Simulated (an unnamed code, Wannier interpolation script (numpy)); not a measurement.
# honeycomb sheet of SnPb: topological class of the filled bands

Aim: the topological invariants of the filled bands of honeycomb sheet of SnPb with spin–orbit coupling.

Calculated with the unnamed code; PBE, plane waves, spinors with spin–orbit coupling.

**1. The starting structure**

The cell holds 2 atoms: 1 Sn and 1 Pb. Its edges and angles: a = 4.826 Å, b = 4.826 Å, c = 13.600 Å, α = 90.0°, β = 90.0°, γ = 120.0°. own sheet built from covalent radii, 13 A of vacuum; start for a relaxation. Vacuum lies along c.

 

**2. Coarse relaxation**

The built sheet is only a guess, so atoms and in-plane cell are relaxed first, cheaply: no spin–orbit coupling and a coarse mesh. The height of the cell is held.

File input.yaml:

```yaml
crystal:
  lattice:
    - [4.825712, 0.0, 0.0]
    - [-2.412856, 4.17919, 0.0]
    - [0.0, 0.0, 13.6]
  atoms:
    - { symbol: Sn, position: [0.33333333, 0.66666667, 0.52205882] }
    - { symbol: Pb, position: [0.66666667, 0.33333333, 0.47794118] }
kpoints:
  mp_grid: { grid: [4, 4, 1] }
scf:
  occupations: { method: fermi_dirac, width: 0.05 }
  max_iter: 100
hamiltonian:
  xc: pbe
relax:
  adjacent_minimum: "off"
  f_tol: 0.05
  max_steps: 40
  cell: { fix: [c, alpha, beta] }
```

The run is started by

```bash
$ dft run input.yaml --threads 4 --pin off --max-ram 10240MiB --backend cpu --events-out ev --progress --plain --runs-dir out
```

Numbers of over 12 decimals in the logs are rounded to 6 here.

Log:

```text
Engine: dft, x86_64-unknown-linux-gnu
Pseudopotentials: kind: paw
Pseudopotential: Sn, paw, valence charge 14, recommended cutoff 420 eV (normal), Sn.paw
Pseudopotential: Pb, paw, valence charge 14, recommended cutoff 420 eV (normal), Pb.paw
Functional definition: PBE
  parameter kappa = 0.804
  parameter beta = 0.066725
  exchange = pbe_x(kappa = kappa, mu = beta*pi^2/3)
[...]
--- Relaxed structure (4 steps of the walk, 4 accepted, 1 SCFs on fresh bases) ---
  F+E_penalty+E_count = -17929.51848842 eV   max|allowed force component| = 2.255e-3 eV/Å   (the final SCF, on the basis selected at the relaxed cell)
  cell:  # Å, volume = 277.7948 Å³
    - [4.856543, 0.0, 0]
    - [-2.428272, 4.205890, 0]
    - [0, 0, 13.6]
  atoms:
    - { symbol: Sn, position: [0.333333, 0.666667, 0.531355] }
    - { symbol: Pb, position: [0.666667, 0.333333, 0.468645] }
[key lines of the parts left out:]
SCF converged after 5 iterations
Free energy (F): -17929.518488 eV
Fermi energy:    -1.257607 eV
P = ⅓ Tr σ = 0.0019 GPa (0.019 kbar)
```

Wall time 18 s (4 threads of Intel Xeon at 2.50GHz (Skylake/Cascade Lake), shared host); peak memory 0.53 GiB.

Step by step:

```csv
step,energy less that of the first step (eV),largest force component (eV/Å),pressure (GPa),volume (Å³)
1,0.0000,0.5743,0.51,274.28
2,-0.0657,0.3830,-0.18,276.53
3,-0.0899,0.0806,0.04,278.04
4,-0.0911,0.0023,0.00,277.79
5*,-0.0912,0.0023,0.00,277.79
```

Relaxation steps marked * repeat the geometry before them on a plane-wave basis chosen anew for their cell, so energy and pressure can jump there.

Forces are held to the 6 operations that the run works with; a distortion that breaks them can't arise in this run.

```csv
cell as run,before,after,change
a (Å),4.826,4.857,+0.6 %
b (Å),4.826,4.857,+0.6 %
```

The atoms that moved most (Å, along periodic axes as changes of fractional coordinates times the final cell, across vacuum about the mean position):

```
atom     dx     dy      dz  length
 Sn1  0.000  0.000   0.126   0.126
 Pb2  0.000  0.000  -0.126   0.126
```

The relaxed structure:

```xyz
2
Lattice="4.8565 0.0000 0.0000 -2.4283 4.2059 0.0000 0.0000 0.0000 13.6000" Properties=species:S:1:pos:R:3
Sn    0.0000    2.8039    7.2264
Pb    2.4283    1.4020    6.3736
```

**3. Relaxation**

A finer mesh and a tighter force limit carry the relaxation on; a new start also renews the basis for the changed cell.

File input.yaml:

```yaml
crystal:
  lattice:
    - [4.8565432671, 0.0, 0.0]
    - [-2.4282716335, 4.2058898439, 0.0]
    - [0.0, 0.0, 13.6]
  atoms:
    - { symbol: Sn, position: [0.3333333333, 0.6666666667, 0.5313552167] }
    - { symbol: Pb, position: [0.6666666667, 0.3333333333, 0.4686447833] }
kpoints:
  mp_grid: { grid: [6, 6, 1] }
scf:
  occupations: { method: fermi_dirac, width: 0.05 }
  max_iter: 100
hamiltonian:
  xc: pbe
relax:
  adjacent_minimum: "off"
  f_tol: 0.01
  max_steps: 60
  cell: { fix: [c, alpha, beta] }
```

Log:

```text
[...]
Crystal: 2 atoms, lattice volume = 277.795 Å³
Basis set: ecut = 420 eV, 5415 PW (Γ), exchange–correlation on 72×72×192 points (8 copies of the dense FFT grid, shifted against one another)
Bands: 18, of which v1, the nominal top of the filled ones, is band 14 counted from 1 (13 counted from 0)
Symmetry: 6 space group operations
[...]
k-points: 7 of 36 (time reversal used)
[...]
-0.000000      -0.014060       0.000000
       -0.000000      -0.000000      -0.000038
  P = ⅓ Tr σ = -0.0094 GPa (-0.094 kbar)
--- Relaxed structure (3 steps of the walk, 3 accepted, 1 SCFs on fresh bases) ---
[...]
cell:  # Å, volume = 277.2328 Å³
    - [4.851628, -2.8838396606587565e-11, 0]
    - [-2.425814, 4.201633, 0]
    - [0, 0, 13.6]
  atoms:
    - { symbol: Sn, position: [0.333333, 0.666667, 0.530664] }
    - { symbol: Pb, position: [0.666667, 0.333333, 0.469336] }
[key lines of the parts left out:]
SCF converged after 5 iterations
Free energy (F): -17929.560468 eV
Fermi energy:    -1.086156 eV
```

Wall time 24 s (4 threads); peak memory 0.54 GiB.

Relaxation path:

```csv
step,energy less that of the first step (eV),largest force component (eV/Å),pressure (GPa),volume (Å³)
1,0.0000,0.0544,-0.06,277.79
2,-0.0001,0.0519,0.01,277.59
3,-0.0007,0.0008,-0.01,277.23
4*,-0.0007,0.0008,-0.01,277.23
```

Relaxation steps marked * repeat the geometry before them on a plane-wave basis chosen anew for their cell, so energy and pressure can jump there.

The run keeps the 6 symmetry operations that it works with, so distortions that break them were not tested.

```
cell as run  before  after  change
      a (Å)   4.857  4.852  -0.1 %
      b (Å)   4.857  4.852  -0.1 %
```

Final coordinates:

```cif
data_structure
_symmetry_space_group_name_H-M 'P 1'
_symmetry_Int_Tables_number 1
_cell_length_a 4.8516
_cell_length_b 4.8516
_cell_length_c 13.6000
_cell_angle_alpha 90.000
_cell_angle_beta 90.000
_cell_angle_gamma 120.000
_cell_volume 277.23
loop_
_atom_site_label
_atom_site_type_symbol
_atom_site_fract_x
_atom_site_fract_y
_atom_site_fract_z
_atom_site_occupancy
Sn1 Sn 0.33333 0.66667 0.53066 1
Pb2 Pb 0.66667 0.33333 0.46934 1
```

**4. SCF on spinors, the unnamed code**

Spin–orbit coupling can change the order of the bands, so the run uses two-component states.

File input.yaml:

```yaml
crystal:
  lattice:
    - [4.8516284563, 0.0, 0.0]
    - [-2.4258142281, 4.2016334929, 0.0]
    - [0.0, 0.0, 13.6]
  atoms:
    - { symbol: Sn, position: [0.3333333333, 0.6666666667, 0.5306635397] }
    - { symbol: Pb, position: [0.6666666667, 0.3333333333, 0.4693364603] }
kpoints:
  mp_grid: { grid: [5, 5, 1] }
  band_path:
    path:
      - [0.0, 0.0, 0.0]
      - [0.5, 0.0, 0.0]
      - [0.3333333333, 0.3333333333, 0.0]
      - [0.0, 0.0, 0.0]
    npoints: 15
scf:
  occupations: { method: fermi_dirac, width: 0.05 }
  n_extra_bands: 10
  max_iter: 120
hamiltonian:
  xc: pbe
magnetization:
  noncollinear: true
  spin_orbit: true
output:
  write_bands: true
  eigenvalues: true
checkpoint:
  write: ck
```

Log:

```text
[...]
non-collinear run that drives no moment, with spin-orbit: no starting moment large enough to seed its density (crystal.atoms[].spin), no starting occupations that ask for one, no magnetisation constraint and no magnetic field, so the semilocal B_xc is pinned to zero
Crystal: 2 atoms, lattice volume = 277.233 Å³
Basis set: ecut = 420 eV, 5379 PW (Γ)
[...]
k-point 0: bands = [... 24 lower, -1.9925, -1.9925, -1.3397, -1.3397, -0.9012, -0.9012, 1.0552, 1.0552, ... 6 higher]
  k-point 1: bands = [... 24 lower, -2.8074, -2.3299, -1.9806, -1.7395, -0.0428, 0.0636, 0.8530, 1.0215, ... 6 higher]
  k-point 2: bands = [... 24 lower, -2.6998, -2.5412, -2.1234, -2.0860, -0.3591, -0.2563, 0.4027, 0.4240, ... 6 higher]
  k-point 4: bands = [... 24 lower, -3.6265, -3.2084, -1.7170, -1.4324, -0.6861, -0.6170, 1.5547, 1.8631, ... 6 higher]
[key lines of the parts left out:]
SCF converged after 8 iterations
Magnetization: |M| = 0.0000 μB,  M = (+0.0000, +0.0000, +0.0000) μB
Free energy (F): -17970.465763 eV
Fermi energy:    -1.111839 eV
```

It took 49 s on 4 threads; peak memory 1.1 GiB.

This step gave:

* Fermi energy: -1.112 eV
* gap, the smaller of mesh and path: 0.021 eV

The run, held to time reversal, converged; its Fermi energy lies at -1.11 eV on this program's zero.

**5. Topological invariants**

The run restarts from the converged density, follows the filled states over planes of the zone, and reads parities where the symmetry of the state allows it.

input.yaml, the sections that differ from step 4:

```yaml
kpoints:
  mp_grid: { grid: [5, 5, 1] }
checkpoint:
  read: ck
output:
  topological_invariants: true
# crystal, scf, hamiltonian, magnetization: as in step 4
```

Log:

```text
[...]
Crystal: 2 atoms, lattice volume = 277.233 Å³
Basis set: ecut = 420 eV, 5379 PW (Γ)
Bands: 38, of which v1, the nominal top of the filled ones, is band 28 counted from 1 (27 counted from 0)
Symmetry: 6 space group operations + 6 with time reversal
[...]
k-points: 5 of 25 (time reversal used)
[...]
--- Topological invariants of the lowest 28 bands, as many as the electrons (of this functional, at the state reached) ---
  two sampled axes: the sheet's index is ν = 0
  bands 28 and 29 are separated throughout the plane, as estimated from the states at the SCF's k-points
  smallest direct gap kept (no minimum is searched for): 0.0226 eV, known to 4.3e-4 eV, at k = (0.3328, 0.3328, 0.0000) in reciprocal vectors
  plane       ν
  k3 = 0      0
[key lines of the parts left out:]
Converged-ψ floor refinement (derivative, response, wavefunction or occupation consumer): ⟨swp⟩=7.2  Hψ=1379  notcnv=0
SCF converged after 3 iterations
Magnetization: |M| = 0.0000 μB,  M = (+0.0000, +0.0000, +0.0000) μB
Free energy (F): -17970.465763 eV
Fermi energy:    -1.111908 eV
```

Elapsed: 54 s, on 4 threads; peak memory 1.6 GiB; 96 s of CPU time.

Planes of the zone:

```csv
normal,place,result
b3,centre,ν = 0
```

The Z₂ index is 0: no edge states are protected by time reversal.

**6. Results**

| Quantity | Value |
| --- | --- |
| direct gap between filled and empty bands | open |
| Z₂ index of the sheet | 0 |

What this shows: The Z₂ index is 0: no edge states are protected by time reversal.

[Logs and program files are shortened in this print: banners, set-up blocks, solver, clock and traceback lines can be left out without a mark of their own.]

[Logs are printed without paths, hosts, clocks, repeated set-up lines and the standing remarks that a program may print on its own settings, such as how far it seeks lower states.]

[Hosts, paths, dates, database ids (printed as entryN), source tags and the programs' standing remarks are cut or masked in the printed files.]

[Where a cell is said to come from a database of computed structures, the database is the Materials Project.]

[Lattice constants of own cells that a recipe calls measured were typed without a cited source.]
